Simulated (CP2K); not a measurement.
## NEXAFS of 2-hydroxypyridine from linear-response TDDFT

Where do the core excitations of 2-hydroxypyridine lie (N K edge), and which settings decide that?

Program: CP2K 2026.2. Level of theory: linear-response TDDFT with core-valence separation, all-electron GAPW. Results are calculated unless marked as measured.

This is a report of a sequence of runs, with most program output left out.

### 1. The structure

Bond lengths: O1–C2 1.355 Å, C2–C3 1.379 Å, C3–C4 1.390 Å, C4–C5 1.392 Å, C5–C6 1.388 Å, C2–N7 1.342 Å, C6–N7 1.351 Å, O1–H8 0.974 Å, C3–H9 1.083 Å, C4–H10 1.086 Å, C5–H11 1.084 Å, C6–H12 1.086 Å. Angles: O1–C2–C3 120.5°, O1–C2–N7 113.9°, C3–C2–N7 125.6°, C2–O1–H8 99.5°, C2–C3–C4 117.4°, C2–C3–H9 120.8°, C4–C3–H9 121.7°, C3–C4–C5 119.2°, C3–C4–H10 120.3°, C5–C4–H10 120.5°, C4–C5–C6 118.3°, C4–C5–H11 121.0°, C6–C5–H11 120.6°, C5–C6–N7 123.9°.

### 2. Geometry

The start structure is a rough guess, built from the bonding pattern.

run.inp

```
&GLOBAL
  PROJECT mol
  RUN_TYPE GEO_OPT
  PRINT_LEVEL LOW
  PREFERRED_DIAG_LIBRARY SCALAPACK
&END GLOBAL
&MOTION
  &GEO_OPT
    OPTIMIZER BFGS
    MAX_ITER 60
    MAX_FORCE 6.0E-4
    MAX_DR 6.0E-3
    RMS_DR 3.0E-3
  &END GEO_OPT
&END MOTION
&FORCE_EVAL
  &DFT
    BASIS_SET_FILE_NAME BASIS_MOLOPT_UZH
    POTENTIAL_FILE_NAME POTENTIAL_UZH
    CHARGE 0
    &MGRID
      CUTOFF 320
      REL_CUTOFF 40
    &END MGRID
    &SCF
      EPS_SCF 1.0E-6
      MAX_SCF 60
    &END SCF
    &XC
      &XC_FUNCTIONAL PBE
      &END XC_FUNCTIONAL
    &END XC
  &END DFT
  &SUBSYS
    &CELL
      ABC 13 13 13
      PERIODIC XYZ
    &END CELL
    &TOPOLOGY
      &CENTER_COORDINATES
      &END CENTER_COORDINATES
    &END TOPOLOGY
    &COORD
      O     2.506500    0.193800   -0.236400
      C     1.163000    0.074200   -0.103500
      C     0.329200    1.113700   -0.458000
      C    -1.037900    0.921700   -0.295200
      C    -1.498600   -0.291300    0.210100
      C    -0.565700   -1.267000    0.533300
      N     0.768600   -1.111500    0.386900
      H     2.778300   -0.682800    0.090200
      H     0.732100    2.040400   -0.847300
      H    -1.737300    1.709500   -0.559600
      H    -2.558700   -0.472500    0.349000
      H    -0.879600   -2.228300    0.930500
    &END COORD
    &KIND O
      BASIS_SET TZV2P-MOLOPT-PBE-GTH-q6
      POTENTIAL GTH-PBE-q6
    &END KIND
    &KIND C
      BASIS_SET TZV2P-MOLOPT-PBE-GTH-q4
      POTENTIAL GTH-PBE-q4
    &END KIND
    &KIND N
      BASIS_SET TZV2P-MOLOPT-PBE-GTH-q5
      POTENTIAL GTH-PBE-q5
    &END KIND
    &KIND H
      BASIS_SET TZV2P-MOLOPT-PBE-GTH-q1
      POTENTIAL GTH-PBE-q1
    &END KIND
  &END SUBSYS
&END FORCE_EVAL
```

Run with:

```
$ OMP_NUM_THREADS=2 cp2k.psmp -i run.inp -o run.out
```

Elapsed: 4.1 min, on 2 threads of Arm Neoverse V1, shared host; peak memory 1.2 GiB; 7 min of CPU time.

The optimisation converged. Bond lengths (Å): O1–C2 1.367, C2–C3 1.404, C2–N7 1.335, C3–C4 1.391, C4–C5 1.402, C5–C6 1.393, C6–N7 1.347, O–H 0.979, C–H 1.088 to 1.092.

### 3. N K edge, PBEh(45%), aug-cc-pVDZ

One atom of each bonding pattern is excited: N7 (bonded to 2 C).

run.inp

```
&GLOBAL
  PROJECT mol
  RUN_TYPE ENERGY
  PRINT_LEVEL LOW
  PREFERRED_DIAG_LIBRARY SCALAPACK
&END GLOBAL
&FORCE_EVAL
  &DFT
    BASIS_SET_FILE_NAME EMSL_BASIS_SETS
    POTENTIAL_FILE_NAME POTENTIAL
    AUTO_BASIS RI_XAS MEDIUM
    CHARGE 0
    &MGRID
      CUTOFF 300
      REL_CUTOFF 50
      NGRIDS 5
    &END MGRID
    &QS
      METHOD GAPW
    &END QS
    &POISSON
      PERIODIC NONE
      PSOLVER WAVELET
    &END POISSON
    &SCF
      SCF_GUESS ATOMIC
      EPS_SCF 1.0E-07
      MAX_SCF 60
    &END SCF
    &XC
      &XC_FUNCTIONAL
        &HYB_GGA_XC_PBEH
          _BETA 0.45
        &END HYB_GGA_XC_PBEH
      &END XC_FUNCTIONAL
      &HF
        FRACTION 0.45
        &MEMORY
          MAX_MEMORY 4800
        &END MEMORY
      &END HF
    &END XC
    &XAS_TDP
      &DONOR_STATES
        DEFINE_EXCITED BY_INDEX
        ATOM_LIST 7
        STATE_TYPES 1s
        N_SEARCH 7
        LOCALIZE
      &END DONOR_STATES
      TAMM_DANCOFF T
      N_EXCITED 30
      GRID N 150 200
      &KERNEL
        RI_REGION 3
        &XC_FUNCTIONAL
          &HYB_GGA_XC_PBEH
            _BETA 0.45
          &END HYB_GGA_XC_PBEH
        &END XC_FUNCTIONAL
        &EXACT_EXCHANGE
          FRACTION 0.45
        &END EXACT_EXCHANGE
      &END KERNEL
    &END XAS_TDP
    &LOCALIZE
    &END LOCALIZE
  &END DFT
  &SUBSYS
    &CELL
      ABC 14 14 14
      PERIODIC NONE
    &END CELL
    &TOPOLOGY
      &CENTER_COORDINATES
      &END CENTER_COORDINATES
    &END TOPOLOGY
    &COORD
      O     2.522094    0.175098   -0.233748
      C     1.169427    0.039584   -0.089261
      C     0.336659    1.106109   -0.462558
      C    -1.034295    0.930197   -0.308024
      C    -1.526046   -0.277669    0.206525
      C    -0.605132   -1.265962    0.547894
      N     0.726510   -1.118971    0.404081
      H     2.893212   -0.673365    0.083803
      H     0.766212    2.025281   -0.855320
      H    -1.719746    1.730832   -0.586563
      H    -2.593387   -0.446725    0.338205
      H    -0.935508   -2.224409    0.954967
    &END COORD
    &KIND O
      BASIS_SET aug-cc-pVDZ
      POTENTIAL ALL
    &END KIND
    &KIND C
      BASIS_SET aug-cc-pVDZ
      POTENTIAL ALL
    &END KIND
    &KIND N
      BASIS_SET aug-cc-pVDZ
      POTENTIAL ALL
    &END KIND
    &KIND H
      BASIS_SET aug-cc-pVDZ
      POTENTIAL ALL
    &END KIND
  &END SUBSYS
&END FORCE_EVAL
```

Wall time 1.7 min (2 threads); peak memory 2.5 GiB; 2.9 min of CPU time.

206 basis functions. The leading line of an atom is its first one with 35 % of the strongest within 2.5 eV of its lowest line over the strength cut. The first lines with a strength over 0.0015, states within 0.01 eV together:

| atom | energy (eV) | states | strength, one atom |
| --- | --- | --- | --- |
| N7 (bonded to 2 C) | 395.23 | 1 | 0.0458 |
|  | 399.02 | 1 | 0.0020 |
|  | 399.59 | 1 | 0.0017 |
|  | 401.48 | 1 | 0.0055 |
|  | 401.71 | 1 | 0.0029 |
|  | 401.97 | 1 | 0.0042 |
|  | 402.16 | 1 | 0.0019 |

On this uncorrected scale the thresholds (GW2X ionisation energy less its shift, from the run below) lie at N7 400.7 eV; lines above them are discretised continuum.

Broadened with Gaussians of full width 0.5 eV, alike atoms added (oscillator strength per eV; rows of zeros left out):

| E (eV) | sum |
| --- | --- |
| 394.75 | 0.007 |
| 395.00 | 0.047 |
| 395.25 | 0.085 |
| 395.50 | 0.039 |
| 395.75 | 0.005 |
| 397.50 | 0.001 |
| 397.75 | 0.001 |
| 398.75 | 0.002 |
| 399.00 | 0.004 |
| 399.25 | 0.003 |
| 399.50 | 0.003 |
| 399.75 | 0.004 |
| 400.00 | 0.002 |
| 400.25 | 0.003 |
| 400.50 | 0.004 |
| 400.75 | 0.003 |
| 401.00 | 0.002 |
| 401.25 | 0.007 |
| 401.50 | 0.016 |
| 401.75 | 0.018 |
| 402.00 | 0.019 |
| 402.25 | 0.018 |
| 402.50 | 0.013 |
| 402.75 | 0.008 |
| 403.00 | 0.008 |
| 403.25 | 0.007 |
| 403.50 | 0.015 |
| 403.75 | 0.037 |
| 404.00 | 0.041 |
| 404.25 | 0.027 |
| 404.50 | 0.019 |
| 404.75 | 0.006 |

### 4. GW2X correction, N K edge

Changed: GW2X switched on. The orbitals of the earlier run with this functional and basis are copied in, so most of the SCF is skipped.

run.inp, as its differences from that of step 3:

```diff
@@ -25,3 +25,3 @@
     &SCF
-      SCF_GUESS ATOMIC
+      SCF_GUESS RESTART
       EPS_SCF 1.0E-07
@@ -64,2 +64,4 @@
       &END KERNEL
+      &GW2X
+      &END GW2X
     &END XAS_TDP
```

Wall time 33 s (2 threads); peak memory 2.5 GiB; 57 s of CPU time.

The closing ENERGY line (-321.594 Ha) differs from the SCF total energy (-323.215 Ha); it is printed after the GW2X step and isn't used here.

Against PBEh(45%) in aug-cc-pVDZ, the leading line moves by +4.69 eV, to 399.92 eV.

| atom | GW2X shift (eV) | core ionisation energy (eV) | leading line (eV) | term value (eV) |
| --- | --- | --- | --- | --- |
| N7 | 4.68 | 405.34 | 399.92 | 5.42 |

### 5. Another functional, N K edge

Changed: functional from PBEh(45%) to BHandHLYP.

run.inp, as its differences from that of step 3:

```diff
@@ -31,8 +31,7 @@
       &XC_FUNCTIONAL
-        &HYB_GGA_XC_PBEH
-          _BETA 0.45
-        &END HYB_GGA_XC_PBEH
+        &HYB_GGA_XC_BHANDHLYP
+        &END HYB_GGA_XC_BHANDHLYP
       &END XC_FUNCTIONAL
       &HF
-        FRACTION 0.45
+        FRACTION 0.5
         &MEMORY
@@ -56,8 +55,7 @@
         &XC_FUNCTIONAL
-          &HYB_GGA_XC_PBEH
-            _BETA 0.45
-          &END HYB_GGA_XC_PBEH
+          &HYB_GGA_XC_BHANDHLYP
+          &END HYB_GGA_XC_BHANDHLYP
         &END XC_FUNCTIONAL
         &EXACT_EXCHANGE
-          FRACTION 0.45
+          FRACTION 0.5
         &END EXACT_EXCHANGE
```

It took 1.7 min on 2 threads; peak memory 2.5 GiB.

Against PBEh(45%) in aug-cc-pVDZ, the leading line moves by +2.24 eV, to 397.47 eV; the strength of N7's goes from 0.0458 to 0.0491. The next line of N7 over the strength cut lies 3.84 eV higher, against 3.79.

### 6. Another basis, N K edge

Changed: basis from aug-cc-pVDZ to pc-2.

run.inp, as its differences from that of step 3:

```diff
@@ -92,3 +92,3 @@
     &KIND O
-      BASIS_SET aug-cc-pVDZ
+      BASIS_SET pc-2
       POTENTIAL ALL
@@ -96,3 +96,3 @@
     &KIND C
-      BASIS_SET aug-cc-pVDZ
+      BASIS_SET pc-2
       POTENTIAL ALL
@@ -100,3 +100,3 @@
     &KIND N
-      BASIS_SET aug-cc-pVDZ
+      BASIS_SET pc-2
       POTENTIAL ALL
@@ -104,3 +104,3 @@
     &KIND H
-      BASIS_SET aug-cc-pVDZ
+      BASIS_SET pc-2
       POTENTIAL ALL
```

Run time: 2.4 min. Hardware: 2 threads; peak memory 4 GiB; 4.3 min of CPU time.

Against PBEh(45%) in aug-cc-pVDZ, the leading line moves by -0.44 eV, to 394.79 eV; the strength of N7's goes from 0.0458 to 0.0483. The next line of N7 over the strength cut lies 4.43 eV higher, against 3.79.

| atom | energy (eV) | states | strength, one atom |
| --- | --- | --- | --- |
| N7 (bonded to 2 C) | 394.79 | 1 | 0.0483 |
|  | 399.22 | 1 | 0.0033 |
|  | 399.76 | 1 | 0.0022 |
|  | 400.32 | 1 | 0.0016 |

### 7. Full TDDFT, N K edge

Changed: the Tamm–Dancoff approximation dropped. The orbitals of the earlier run with this functional and basis are copied in, so most of the SCF is skipped.

run.inp, as its differences from that of step 3:

```diff
@@ -25,3 +25,3 @@
     &SCF
-      SCF_GUESS ATOMIC
+      SCF_GUESS RESTART
       EPS_SCF 1.0E-07
@@ -50,3 +50,3 @@
       &END DONOR_STATES
-      TAMM_DANCOFF T
+      TAMM_DANCOFF F
       N_EXCITED 30
```

It took 30 s on 2 threads; peak memory 2.5 GiB.

Against PBEh(45%) in aug-cc-pVDZ, the leading lines stay where they were.

### 8. The N K edge level by level

| level | exact exchange (%) | N7 (eV) |
| --- | --- | --- |
| PBEh(45%) | 45 | 395.23 |
| BHandHLYP | 50 | 397.47 |
| PBEh(45%) + GW2X | 45 | 399.92 |

Leading lines.

### 9. Results

* N 1s ionisation energy, PBEh(45%) + GW2X: N7 405.34 eV
* N K edge, leading lines, PBEh(45%) + GW2X: N7 399.92 eV

What this shows: At the N K edge the leading line of N7 moves from 395.2 eV (PBEh(45%)) to 397.5 eV (BHandHLYP); with GW2X it lies at 399.9 eV (PBEh(45%)). Lines are vertical, at one geometry, with no vibrational structure. GW2X ionisation energies and lines can be off by 1 to 2 eV either way, and a good line position may hide errors that cancel. These values hold no scalar relativity, about 0.2 eV for N 1s. Rydberg lines, and the discretised continuum above threshold, depend on the basis and the box.

[Logs are printed without paths, hosts, clocks, repeated set-up lines and the standing remarks that a program may print on its own settings, such as how far it seeks lower states.]

[Hosts, paths, dates, database ids (printed as entryN), source tags and the programs' standing remarks are cut or masked in the printed files.]
